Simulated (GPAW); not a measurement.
## Y2CS2 MXene monolayer: dipole along the normal against field, fitted and tested on a withheld row

System: Y2CS2 MXene monolayer, 2 S, 2 Y and 1 C in the cell. Cell as run: a = 3.848, b = 3.848, c = 23.749 Å, angles 90.0, 90.0, 120.0°, 5 atoms. From the study “Screening of a field by Y2CS2 MXene monolayer”.

Method: GPAW, PAW setups; layer in a repeated cell with vacuum, relaxation of atoms and in-plane cell; induced dipole against applied field (GPAW 26.7.0). Settings shared by all rows: cutoff 500 eV. The layer's cell and atoms come from the relaxation; spin-orbit coupling and temperature are left out.

Computed values, one withheld:

```csv
field (V/Å),dipole along the normal (e·Å)
-0.2,-0.1070
-0.1,-0.0535
-0.05,-0.0267
0,0.0007
0.05,0.0267
0.1,?
0.2,0.1070
0.3,0.1605
```

Fit the rows given and predict the dipole along the normal at field = 0.1 V/Å.

**Law.** In a weak field the induced dipole is proportional to the field, so the points should lie on a straight line whose intercept is the permanent dipole. In symbols, p = c0 + c1 F, with dipole along the normal in e·Å.

**Fit.** Least squares on 7 rows: the means are 0.0285714 for F and 0.0153857 for the value; the sums about the means are Sxx = 0.179286 and Sxy = 0.0958929. So c1 = Sxy/Sxx = 0.534861 and c0 = 0.0153857 − c1 × 0.0285714 = 1.0398e-4.

```csv
field (V/Å),computed,fit,computed − fit
-0.2,-0.1070,-0.10687,-0.00013
-0.1,-0.0535,-0.05338,-0.00012
-0.05,-0.0267,-0.02664,-0.00006
0,0.0007,0.00010,0.00060
0.05,0.0267,0.02685,-0.00015
0.2,0.1070,0.10708,-0.00008
0.3,0.1605,0.16056,-0.00006
```

The slope, 0.535 e Å²/V, is the response of the cell; times 14.40 eV Å it is a polarisability volume α of 7.7 Å³. Over the cell's area of 12.83 Å², 4πα/A = 7.55 Å, which in a slab model is d (1 − 1/ε).

**Prediction.** At field = 0.1 V/Å the law predicts 0.05359 e·Å. The computed value is 0.0535 e·Å, 0.00009 below the prediction (0.2 % of it). The row lies between fitted rows, so this is an interpolation. The miss is smaller than the rms residual of the fit, 0.00025.

Wall times in the study that this comes from, which may hold more runs than are used here (GPAW, whole script, PBE, Y2CS2, 5 atoms, k-mesh 9×9, cutoff 500 eV): 8 runs, 46 s to 3.1 min each, on 1 thread of Arm Neoverse V1, shared host.

[Logs are printed without paths, hosts, clocks, repeated set-up lines and the standing remarks that a program may print on its own settings, such as how far it seeks lower states.]

[Hosts, paths, dates, database ids (printed as entryN), source tags and the programs' standing remarks are cut or masked in the printed files.]
